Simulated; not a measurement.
# Ba on Al(100), ontop start, 2x2 cell: photoemission fingerprints, part 2 of 3

Aim: how the adsorbate changes the work function, the valence spectrum and the core levels in Ba on Al(100), ontop start, 2x2 cell. Spin–orbit coupling is left out of the bands throughout.

DFT, PBE, plane-wave PAW, default files, scalar-relativistic.

So far, work function, upper face (eV): step 2 (the clean face) 4.27; step 3 (relaxing the atoms) 2.32.

**4. Layer-resolved bands, DOS and potential (continued)**

A(k,E), bottom over k along the path and E. Zero: Fermi level.

Ten even steps from '_' (0.00 eV⁻¹) to '@' (1.33 eV⁻¹), each cell a mean:
```
..::==--__..==..------..__________::--..______::::::::::....==++==::..
====::++==++..::++..::..__________::::::::::::__....::..::--%%****--==
::==**++++....**..==::____..______::..::::____::::--::++++--::==----::
##++**----::**..--....::::..::::..::==--__....::++====::......====####
++++----..@@::::--::______........__..____::__++..........::::..++==++
..==..--%%::**--..__________________::..::__==__::::::..--..__..##++..
@@**@@++::::====______________________--::--::__::----::______==::--@@
**==....::**__::--____________________..----::--__________..==..__@@**
--++::**--..--__..--__________________====--..--________::==..__++::--
##--==......::____..==..__________..==......::____..::----..__--::..##
..::==..--____--______--==--::--==--____::====__====----____::++__**..
----..____..____--________..::..________--::__......______::**__**..--
__....--__::______--..______________..--__..__**________++++__==..::__
____::__..__--______::::..______..::::______**__....==##::__------____
____....::____::________::------::..______....__##**--____====--______
______::__--__....________________________::..**______..**--::________
______..::______::..____________________::____::::--++**..::..________
________::__--____::::______________..::____--..++++::..--____________
________..--__--____..::..______..::..____--__--..::----______________
________________::______..::::::..______::____..::..__________________
__________..--__..::__________________::..__--..______________________
______________--__..--______________--..__--__________________________
```
Columns: k along the path (Å⁻¹) from 0 to 3.75; rows upwards: E (eV) from -7.7 to 2.97.

Peaks of A(k,E) at the labelled points: for each region the eleven nearest the zero at most, each over 6 % of that point's highest, less those above the energy where the solved bands run out; weight and spread sum the levels within three half widths or 0.3 eV, so near peaks share levels. Peaks of the spectral function, the first 40 of 129 rows:

| point | weight on | E (eV) | A (1/eV) | weight near the peak | rms spread of levels (eV) |
| --- | --- | --- | --- | --- | --- |
| M | total | -1.7 | 8.112 | 1.998 | 0.039 |
| M | total | -1.24 | 6.52 | 1.99 | 0.044 |
| M | total | -0.54 | 5.959 | 3.038 | 0.101 |
| M | total | -0.36 | 7.995 | 4.014 | 0.169 |
| M | total | -0.1 | 4.858 | 2.873 | 0.128 |
| M | total | 0.36 | 0.837 | 0.095 | 0.021 |
| M | total | 1 | 6.949 | 3.334 | 0.147 |
| M | total | 1.28 | 7.178 | 2.575 | 0.132 |
| M | total | 1.66 | 1.971 | 0.744 | 0.193 |
| M | total | 2.16 | 3.469 | 1.674 | 0.15 |
| M | total | 2.4 | 3.676 | 1.523 | 0.127 |
| M | top | -0.56 | 0.177 | 0.086 | 0.115 |
| M | top | -0.34 | 0.219 | 0.104 | 0.14 |
| M | top | 0.36 | 0.15 | 0.034 | 0.023 |
| M | top | 1.02 | 0.455 | 0.272 | 0.148 |
| M | top | 1.28 | 0.679 | 0.259 | 0.129 |
| M | top | 1.66 | 0.149 | 0.104 | 0.19 |
| M | top | 1.96 | 0.48 | 0.194 | 0.093 |
| M | top | 2.16 | 0.664 | 0.674 | 0.161 |
| M | top | 2.4 | 1.998 | 0.587 | 0.096 |
| M | top | 2.82 | 0.625 | 0.218 | 0.139 |
| M | middle | -2.58 | 2.756 | 0.694 | 0.007 |
| M | middle | -1.7 | 2.147 | 0.517 | 0.022 |
| M | middle | -1.22 | 2.272 | 0.704 | 0.044 |
| M | middle | -0.54 | 1.383 | 0.572 | 0.101 |
| M | middle | -0.36 | 1.313 | 0.755 | 0.178 |
| M | middle | -0.1 | 0.899 | 0.469 | 0.132 |
| M | middle | 1 | 1.17 | 0.621 | 0.146 |
| M | middle | 1.28 | 1.476 | 0.511 | 0.126 |
| M | middle | 1.66 | 0.426 | 0.133 | 0.152 |
| M | middle | 2.16 | 0.362 | 0.157 | 0.145 |
| M | middle | 2.4 | 0.365 | 0.145 | 0.126 |
| M | bottom | -1.7 | 2.208 | 0.557 | 0.042 |
| M | bottom | -1.26 | 0.925 | 0.255 | 0.043 |
| M | bottom | -0.54 | 1.56 | 0.848 | 0.098 |
| M | bottom | -0.36 | 2.346 | 1.174 | 0.17 |
| M | bottom | -0.1 | 1.558 | 0.884 | 0.131 |
| M | bottom | 0.36 | 0.239 | 0.028 | 0.012 |
| M | bottom | 0.98 | 1.868 | 0.833 | 0.147 |
| M | bottom | 1.28 | 1.705 | 0.597 | 0.131 |

The DOS has structure finer than the step of the table below, so its rows give means over 1 eV, whole bins alone (the curve runs from -30.0 to 2.73 eV). Peaks (eV: height): total -14.5: 19.5, -1.5: 9.79, 1.3: 15.2, 2.5: 15.9; Al 3p -1.5: 7.03, -0.8: 7.45, 0.6: 6.98, 1.6: 7.89; Al 3s -4.0: 3.29, -2.9: 3.13, 1.7: 3.07, 2.5: 2.83; Ba 5d* 1.3: 5.08, 2.6: 6.12; Ba 6s -0.1: 0.885, 2.5: 0.279.

* holds the states left over by the projection beside any projected weight of its own. The DOS by E, zero at the Fermi level; means over each step; 7 of 8 lines; values in states/eV/cell:

| E (eV) | total | Al 3p | Al 3s | Ba 5d* | Ba 6s | Ba 6p | Ba 5s |
| --- | --- | --- | --- | --- | --- | --- | --- |
| -29 | 1.84 | 0.0578 | 0.00222 | 0 | 0.00194 | 0 | 1.78 |
| -28 | 0 | 0 | 0 | 0 | 0 | 0 | 0 |
| -27 | 0 | 0 | 0 | 0 | 0 | 0 | 0 |
| -26 | 0 | 0 | 0 | 0 | 0 | 0 | 0 |
| -25 | 0 | 0 | 0 | 0 | 0 | 0 | 0 |
| -24 | 0 | 0 | 0 | 0 | 0 | 0 | 0 |
| -23 | 0 | 0 | 0 | 0 | 0 | 0 | 0 |
| -22 | 0 | 0 | 0 | 0 | 0 | 0 | 0 |
| -21 | 0 | 0 | 0 | 0 | 0 | 0 | 0 |
| -20 | 0 | 0 | 0 | 0 | 0 | 0 | 0 |
| -19 | 0 | 0 | 0 | 0 | 0 | 0 | 0 |
| -18 | 0 | 0 | 0 | 0 | 0 | 0 | 0 |
| -17 | 0 | 0 | 0 | 0 | 0 | 0 | 0 |
| -16 | 0 | 0 | 0 | 0 | 0 | 0 | 0 |
| -15 | 3.46 | 0.0569 | 0.0120 | 0 | 0.00157 | 0 | 0 |
| -14 | 2.54 | 0.0379 | 0.00735 | 0 | 0.00107 | 0 | 0 |
| -13 | 0 | 0 | 0 | 0 | 0 | 0 | 0 |
| -12 | 0 | 0 | 0 | 0 | 0 | 0 | 0 |
| -11 | 0.359 | 0.0919 | 0.265 | 2.4e-4 | 9.7e-4 | 9.1e-5 | 0 |
| -10 | 1.86 | 0.886 | 0.970 | 0.00216 | 0.00450 | 9.7e-4 | 0 |
| -9 | 2.81 | 1.65 | 1.15 | 0.00522 | 0.00551 | 0.00207 | 0 |
| -8 | 3.91 | 2.45 | 1.44 | 0.0104 | 0.0119 | 0.00479 | 0 |
| -7 | 4.30 | 2.78 | 1.49 | 0.0165 | 0.00720 | 0.00448 | 0 |
| -6 | 5.81 | 3.72 | 2.03 | 0.0327 | 0.0190 | 0.00830 | 0 |
| -5 | 5.97 | 3.85 | 2.05 | 0.0478 | 0.0118 | 0.00743 | 0 |
| -4 | 6.80 | 4.28 | 2.39 | 0.0893 | 0.0350 | 0.00953 | 0 |
| -3 | 7.40 | 4.86 | 2.37 | 0.128 | 0.0342 | 0.0112 | 0 |
| -2 | 8.65 | 6.11 | 2.25 | 0.188 | 0.0959 | 0.0116 | 0 |
| -1 | 9.17 | 6.42 | 2.26 | 0.372 | 0.101 | 0.0105 | 0 |
| 0 | 10.2 | 6.14 | 2.34 | 0.994 | 0.760 | 0.00931 | 0 |
| 1 | 12.9 | 6.52 | 2.40 | 3.51 | 0.435 | 0.00854 | 0 |
| 2 | 13.8 | 6.53 | 2.57 | 4.45 | 0.204 | 0.00562 | 0 |

Sums over each group's atoms; a table of it gives point samples, which can step over narrow peaks. DOS of the group against E, zero at the Fermi level; 7 of 12 lines; values in states/eV:

| E (eV) | other layers: Al 3p | layer 1: Al 3p | layer 3: Al 3p | layer 2: Al 3p | other layers: Al 3s | layer 1: Al 3s | layer 2: Al 3s |
| --- | --- | --- | --- | --- | --- | --- | --- |
| -16 | 0 | 0 | 0 | 0 | 0 | 0 | 0 |
| -14 | 0 | 3.7e-4 | 0 | 1.3e-5 | 0 | 5.8e-5 | 2.1e-6 |
| -12 | 0 | 0 | 0 | 0 | 0 | 0 | 0 |
| -10 | 0.283 | 0.0780 | 0.235 | 0.162 | 0.300 | 0.0631 | 0.191 |
| -8 | 1.20 | 0.336 | 0.582 | 0.827 | 0.695 | 0.366 | 0.340 |
| -6 | 1.26 | 0.504 | 0.835 | 0.758 | 0.756 | 0.506 | 0.303 |
| -4 | 2.03 | 1.09 | 1.07 | 1.06 | 1.20 | 0.743 | 0.531 |
| -2 | 2.25 | 1.40 | 0.978 | 1.07 | 0.948 | 0.499 | 0.379 |
| 0 | 2.46 | 1.84 | 0.917 | 0.892 | 0.890 | 0.582 | 0.478 |
| 2 | 2.66 | 1.24 | 0.979 | 1.07 | 0.959 | 0.424 | 0.571 |

Simulated valence spectra by photon energy, shown to 13 eV, since a deeper line would dwarf them at some energies; the 100 % can be that line's tail at the edge; this run's widths, added to any smearing of the DOS itself: Gaussian 0.2 eV, Lorentzian 0.2 eV plus 0.03 an eV of depth. Intensity against binding energy, zero at the Fermi level; values in % of the maximum within 13 eV:

| binding energy (eV) | 21.2 eV | 150 eV | 1253.6 eV | 1486.7 eV | 5414.7 eV |
| --- | --- | --- | --- | --- | --- |
| -1.0 | 2.45 | 3.66 | 3.66 | 3.72 | 4.11 |
| -0.5 | 6.40 | 7.81 | 7.78 | 7.84 | 8.23 |
| 0.0 | 64.7 | 63.4 | 64.5 | 64.5 | 64.6 |
| 0.5 | 84.4 | 92.9 | 89.4 | 89.3 | 87.4 |
| 1.0 | 61.6 | 86.3 | 78.5 | 78.7 | 78.0 |
| 1.5 | 46.0 | 87.2 | 72.7 | 73.2 | 75.3 |
| 2.0 | 34.8 | 80.5 | 66.1 | 66.9 | 71.5 |
| 2.5 | 31.0 | 78.4 | 67.0 | 67.9 | 73.7 |
| 3.0 | 28.4 | 77.3 | 68.8 | 70.1 | 78.0 |
| 3.5 | 22.3 | 66.8 | 59.8 | 61.2 | 69.7 |
| 4.0 | 22.2 | 71.1 | 65.8 | 67.5 | 77.9 |
| 4.5 | 13.8 | 51.1 | 47.4 | 48.6 | 56.6 |
| 5.0 | 13.5 | 54.2 | 51.2 | 52.7 | 61.9 |
| 5.5 | 11.3 | 51.3 | 47.6 | 49.0 | 57.8 |
| 6.0 | 10.2 | 49.3 | 46.8 | 48.2 | 57.5 |
| 6.5 | 8.53 | 43.7 | 42.0 | 43.4 | 52.2 |
| 7.0 | 6.69 | 37.2 | 36.4 | 37.6 | 45.9 |
| 7.5 | 5.93 | 34.9 | 34.9 | 36.2 | 44.6 |
| 8.0 | 5.55 | 34.2 | 35.5 | 36.9 | 46.0 |
| 8.5 | 4.13 | 26.6 | 29.1 | 30.3 | 38.5 |
| 9.0 | 3.51 | 23.6 | 27.6 | 28.8 | 37.4 |
| 9.5 | 3.08 | 21.7 | 27.2 | 28.6 | 37.8 |
| 10.0 | 2.10 | 16.0 | 22.4 | 23.7 | 32.2 |
| 10.5 | 1.48 | 12.9 | 20.1 | 21.3 | 29.7 |
| 11.0 | 0.684 | 9.62 | 15.2 | 16.2 | 22.8 |
| 11.5 | - | 9.76 | 15.7 | 16.7 | 23.6 |
| 12.0 | - | 12.6 | 20.7 | 22.0 | 31.3 |
| 12.5 | - | 18.4 | 30.9 | 32.9 | 46.8 |

Maxima picked by a test of local sharpness, so broad peaks and shoulders can be missing; peaks within 0.45 eV of a curve's cut are left out. Valence peaks, by row, the first 40 of 48 rows:

| photon energy (eV) | binding energy (eV) | height (% of the maximum within 13 eV) | main shell | its share (%) |
| --- | --- | --- | --- | --- |
| 21.2 | 4.75 | 14.42 | Ba 5d* | 60.58 |
| 21.2 | 3.85 | 23.64 | Ba 5d* | 69.59 |
| 21.2 | 0.25 | 100 | Ba 5d* | 93.25 |
| 150 | 29.3 | 351.4 | Ba 5s | 99.6 |
| 150 | 14.5 | 612.1 | Ba 5p | 99.41 |
| 150 | 7.95 | 34.48 | Al 3s | 52.59 |
| 150 | 7.15 | 38.29 | Al 3s | 50.49 |
| 150 | 4.8 | 56.63 | Al 3s | 50.67 |
| 150 | 3.85 | 73.85 | Al 3s | 47.52 |
| 150 | 2.9 | 78.62 | Al 3p | 49.47 |
| 150 | 2.25 | 82.15 | Al 3p | 53.89 |
| 150 | 1.5 | 87.4 | Al 3p | 58.76 |
| 150 | 0.8 | 91.91 | Al 3p | 59.75 |
| 150 | 0.25 | 100 | Al 3p | 47.2 |
| 1254 | 29.3 | 250 | Ba 5s | 99.62 |
| 1254 | 14.5 | 1054 | Ba 5p | 99.84 |
| 1254 | 8 | 35.65 | Al 3s | 76.55 |
| 1254 | 7.2 | 37.97 | Al 3s | 76.8 |
| 1254 | 6.2 | 47.55 | Al 3s | 77.75 |
| 1254 | 4.8 | 52.89 | Al 3s | 76.27 |
| 1254 | 3.9 | 68.1 | Al 3s | 73.62 |
| 1254 | 2.9 | 70.12 | Al 3s | 69.75 |
| 1254 | 2.3 | 69.33 | Al 3s | 63.91 |
| 1254 | 0.25 | 100 | Ba 5d* | 41.13 |
| 1487 | 29.3 | 267.5 | Ba 5s | 99.64 |
| 1487 | 14.5 | 1124 | Ba 5p | 99.85 |
| 1487 | 8 | 37.02 | Al 3s | 78.21 |
| 1487 | 7.2 | 39.31 | Al 3s | 78.71 |
| 1487 | 6.2 | 49.04 | Al 3s | 79.72 |
| 1487 | 4.8 | 54.35 | Al 3s | 78.49 |
| 1487 | 3.9 | 69.81 | Al 3s | 76 |
| 1487 | 2.9 | 71.45 | Al 3s | 72.34 |
| 1487 | 2.3 | 70.25 | Al 3s | 66.72 |
| 1487 | 1.4 | 73.74 | Al 3s | 58.49 |
| 1487 | 0.25 | 100 | Ba 5d* | 39.33 |
| 5415 | 29.3 | 533.2 | Ba 5s | 99.76 |
| 5415 | 14.5 | 1598 | Ba 5p | 99.87 |
| 5415 | 9.45 | 37.84 | Al 3s | 76.78 |
| 5415 | 8 | 46.17 | Al 3s | 85.01 |
| 5415 | 7.2 | 48.17 | Al 3s | 87.01 |

The planar mean, electrostatic potential oscillates, so the rows of the table below give means over windows of 1 Å about each position, cut where the curve ends. Its maxima inside the range that stand out by 2 % of the span (Å: eV): 1.3: 4.33, 8.6: -2.17, 10.6: -2.15, 12.5: -2.05, 14.7: -1.88, 17.1: 1.42. Its minima: 7.5: -5.89, 9.6: -6.09, 11.6: -6.02, 13.5: -6.10, 15.7: -5.82, 18.4: -3.55.

From the Fermi level. Planar mean, electrostatic potential against z; means over each step:

z (Å), planar mean, electrostatic potential (eV) and a bar from the least value:
```
        0       3.63 ############################
        1       4.16 #############################
        2       4.33 ##############################
        3       4.33 ##############################
        4       4.32 ##############################
        5       4.21 ##############################
        6       2.88 #########################
        7      -3.83 ####
        8      -4.59 #
        9      -4.60 #
       10      -4.75 #
       11      -4.47 #
       12      -4.76 #
       13      -4.34 ##
       14      -4.92 
       15      -3.72 ####
       16      -4.58 #
       17       0.64 ##################
       18      -2.29 #########
       19      -1.86 ##########
       20       1.25 ####################
       21       2.06 #######################
       22       2.28 #######################
       23       2.33 ########################
       24       2.34 ########################
       25       2.60 ########################
```

Shapes are the site's partial DOS without matrix elements, which overweights lines from ligand s bands. The intensity by emission energy less the core level's binding energy, zero at the Fermi level; read off at these points; values in % of the unpolarised maximum:

| emission energy less the core level's binding energy (eV) | Al K-beta | Al K-beta, E along x | Al K-beta, E along y | Al K-beta, E along z | Al L2,3 |
| --- | --- | --- | --- | --- | --- |
| -28.0 | 0.232 | 0.171 | 0.149 | 0.375 | 0.0493 |
| -26.0 | 0.156 | 0.147 | 0.143 | 0.178 | 0.0511 |
| -24.0 | 0.175 | 0.172 | 0.170 | 0.181 | 0.0632 |
| -22.0 | 0.216 | 0.215 | 0.214 | 0.217 | 0.0817 |
| -20.0 | 0.280 | 0.281 | 0.279 | 0.280 | 0.111 |
| -18.0 | 0.390 | 0.389 | 0.385 | 0.393 | 0.161 |
| -16.0 | 0.656 | 0.627 | 0.608 | 0.732 | 0.278 |
| -14.0 | 1.47 | 1.29 | 1.21 | 1.90 | 0.762 |
| -12.0 | 2.11 | 2.14 | 2.13 | 2.08 | 1.62 |
| -10.0 | 15.9 | 16.2 | 16.2 | 15.3 | 36.0 |
| -8.0 | 40.3 | 41.0 | 40.9 | 38.9 | 57.5 |
| -6.0 | 58.6 | 60.0 | 59.9 | 55.9 | 77.4 |
| -4.0 | 73.0 | 77.5 | 77.3 | 64.1 | 97.3 |
| -2.4 | 93.3 | 94.1 | 94.2 | 91.3 | 95.2 |
| -2.0 | 97.1 | 92.7 | 92.9 | 106 | 90.7 |
| -1.2 | 100.0 | 91.0 | 91.1 | 117 | 91.4 |
| -1.0 | 99.8 | 90.2 | 90.2 | 118 | 91.7 |
| 0.0 | 54.7 | 46.0 | 45.7 | 65.9 | 47.8 |

Sums over each group's atoms; left-over states aren't shared out by site. Site centres, by row:

| group | element | shell | occupied states | centre of occupied part (eV) | centre up to the window's top (eV) |
| --- | --- | --- | --- | --- | --- |
| adsorbate | Ba | 5s | 1.931 | -29.33 | -29.33 |
| adsorbate | Ba | 6s | 0.697 | -1.607 | -0.006548 |
| adsorbate | Ba | 5p | 5.883 | -14.53 | -14.53 |
| adsorbate | Ba | 6p | 0.076 | -3.834 | -2.78 |
| layer 1 | Al | 3s | 4.377 | -4.376 | -3.149 |
| layer 1 | Al | 3p | 8.531 | -3.442 | -1.822 |
| layer 2 | Al | 3s | 3.677 | -4.87 | -2.939 |
| layer 2 | Al | 3p | 8.082 | -4.302 | -2.687 |
| layer 3 | Al | 3s | 3.769 | -4.679 | -3.039 |
| layer 3 | Al | 3p | 8.081 | -4.287 | -2.739 |
| other layers | Al | 3s | 7.971 | -4.564 | -3.022 |
| other layers | Al | 3p | 15.65 | -3.849 | -2.127 |

Shapes are the site's partial DOS without matrix elements, which overweights lines from ligand s bands. Emission peaks, by row:

| line | energy (eV) | height (%) |
| --- | --- | --- |
| Al K-beta | -1.15 | 100 |
| Al K-beta, E along x | -2.4 | 94.18 |
| Al K-beta, E along y | -2.4 | 94.24 |
| Al K-beta, E along z | -5.7 | 56.89 |
| Al K-beta, E along z | -1 | 118.1 |
| Al L2,3 | -3.8 | 100 |
| Al L2,3 | -2.85 | 99.2 |
| Al L2,3 | -1.05 | 91.73 |

Recipe: projected DOS times atomic cross section and asymmetry factor (linear light, 30° from the polarisation), occupied states only, Fermi edge at 300 K, a Lorentzian width of 0.2 eV growing by 0.03 eV per eV of binding energy, and a resolution of 0.2 eV. Each atom is damped by exp[−depth/(λ cos θ)], θ = 75° from the normal, λ from the universal curve. Curves are cut 10 eV under the photon energy, above any shell that the free atom's threshold puts out of reach, or at the lower edge of the window: 11.2 eV at 21.2 eV, 30 eV at 150 eV, 30 eV at 1253.6 eV, 30 eV at 1486.7 eV and 30 eV at 5414.7 eV. A star in tables and legends marks shells that hold the states left over by the projection (1.8 % of the filled ones), a stand-in for orbitals that the files don't project on. Matrix elements of the solid and inelastic losses aren't modelled, nor non-dipole terms, which matter above 3 keV.

Share of each shell in the spectrum's area (%), by photon energy:

| shell | 21.2 eV | 150 eV | 1253.6 eV | 1486.7 eV | 5414.7 eV |
| --- | --- | --- | --- | --- | --- |
| Ba 5s | 0.0 | 27.6 | 16.6 | 16.9 | 23.3 |
| Ba 5p | 0.0 | 39.2 | 57.3 | 58.0 | 57.1 |
| Al 3s | 15.6 | 14.2 | 17.7 | 17.8 | 16.6 |
| Al 3p | 5.3 | 16.5 | 3.5 | 2.9 | 0.6 |
| Ba 5d* | 78.4 | 1.2 | 4.2 | 3.8 | 1.2 |

Cross sections used, in Mb an electron:

| shell | 21.2 eV | 150 eV | 1253.6 eV | 1486.7 eV | 5414.7 eV |
| --- | --- | --- | --- | --- | --- |
| Ba 5s | - | 0.044 | 0.0019 | 0.0014 | 1.3e-4 |
| Ba 5p | - | 0.029 | 0.0018 | 0.0014 | 9.2e-5 |
| Al 3s | 0.15 | 0.028 | 5.1e-4 | 3.5e-4 | 1.3e-5 |
| Al 3p | 0.070 | 0.018 | 6.9e-5 | 4.0e-5 | 4.4e-7 |
| Ba 5d* | 2.4 | 0.0069 | 7.0e-4 | 4.6e-4 | 1.1e-5 |

Regions along c: top from 17.1 to 22.4 Å, middle from 11.7 to 14.2 Å, bottom from 3.5 to 9.0 Å. The top region begins above the slab's first layer, so it holds the added atoms alone, and the space between regions isn't listed.

States with weight above 0.08 nearest the zero at M of the zone, within the window kept, -8.0 to 3.0 eV (levels that the program groups as degenerate share a row):

| E (eV) | weight, total | weight, top | weight, middle | weight, bottom |
| --- | --- | --- | --- | --- |
| -0.57 | 0.21 | 0.03 | 0.03 | 0.06 |
| -0.54 | 0.93 | 0.01 | 0.25 | 0.23 |
| -0.37 | 0.61 | 0.01 | 0.09 | 0.19 |
| -0.36 | 0.99 | 0.02 | 0.15 | 0.30 |
| -0.30 | 0.09 | 0.02 | 0.01 | 0.01 |
| -0.25 | 0.21 | 0.01 | 0.03 | 0.06 |
| -0.09 | 0.98 | 0.01 | 0.18 | 0.33 |
| 0.83 | 0.09 | 0.02 | 0.02 | 0.02 |
| 0.98 | 0.95 | 0.01 | 0.14 | 0.32 |
| 1.02 | 0.71 | 0.09 | 0.13 | 0.13 |

States with weight above 0.08 nearest the zero at Γ of the zone, within the window kept, -8.0 to 3.0 eV (levels that the program groups as degenerate share a row):

| E (eV) | weight, total | weight, top | weight, middle | weight, bottom |
| --- | --- | --- | --- | --- |
| -2.25 | 0.49 | 0.05 | 0.07 | 0.17 |
| -0.57 | 0.45 | 0.28 | 0.04 | 0.04 |
| -0.37 | 0.34 | 0.25 | 0.02 | 0.02 |
| -0.25 | 0.18 | 0.16 | 0.01 | 0.01 |
| 0.32 | 0.12 | 0.11 | 0.00 | 0.00 |
| 0.83 | 0.58 | 0.30 | 0.05 | 0.07 |
| 1.18 | 0.31 | 0.07 | 0.04 | 0.08 |
| 1.27 | 0.23 | 0.05 | 0.03 | 0.06 |
| 1.66 | 0.33 | 0.12 | 0.02 | 0.07 |
| 2.07 | 0.36 | 0.15 | 0.00 | 0.01 |

States with weight above 0.08 nearest the zero at X of the zone, within the window kept, -8.0 to 3.0 eV (levels that the program groups as degenerate share a row):

| E (eV) | weight, total | weight, top | weight, middle | weight, bottom |
| --- | --- | --- | --- | --- |
| -1.97 | 0.95 | 0.01 | 0.24 | 0.21 |
| -0.30 | 0.89 | 0.09 | 0.16 | 0.24 |
| 0.32 | 0.79 | 0.12 | 0.14 | 0.16 |
| 1.02 | 0.26 | 0.08 | 0.02 | 0.09 |
| 1.18 | 0.26 | 0.09 | 0.03 | 0.07 |
| 1.27 | 0.10 | 0.04 | 0.01 | 0.03 |
| 1.41 | 0.71 | 0.06 | 0.09 | 0.30 |
| 1.66 | 0.27 | 0.06 | 0.03 | 0.10 |
| 2.07 | 0.13 | 0.07 | 0.01 | 0.03 |
| 2.15 | 0.26 | 0.14 | 0.02 | 0.04 |

The largest force component on a free atom is 0.088 eV/Å, so the geometry isn't quite at rest for these settings. At the Fermi level the DOS is 10.52 states/eV a cell, and on the broadened curves Al 3p holds 59 % of the total there.

Run time: 88 s on 4 threads of Intel Xeon 6975P-C (Granite Rapids), shared host (SCF, states at listed k-points, fields at the nuclei and DOS, PBE, BaAl20, 21 atoms, k-mesh 8×8×1, cutoff 420 eV).

(Part 2 of 3 ends here.)

[Logs are printed without paths, hosts, clocks, repeated set-up lines and the standing remarks that a program may print on its own settings, such as how far it seeks lower states.]

[Hosts, paths, dates, database ids (printed as entryN), source tags and the programs' standing remarks are cut or masked in the printed files.]

[Maps of the electrostatic potential energy from the program leave out the sawtooth potential of an applied field or a dipole correction, so their vacuum need not be flat; work functions include it.]
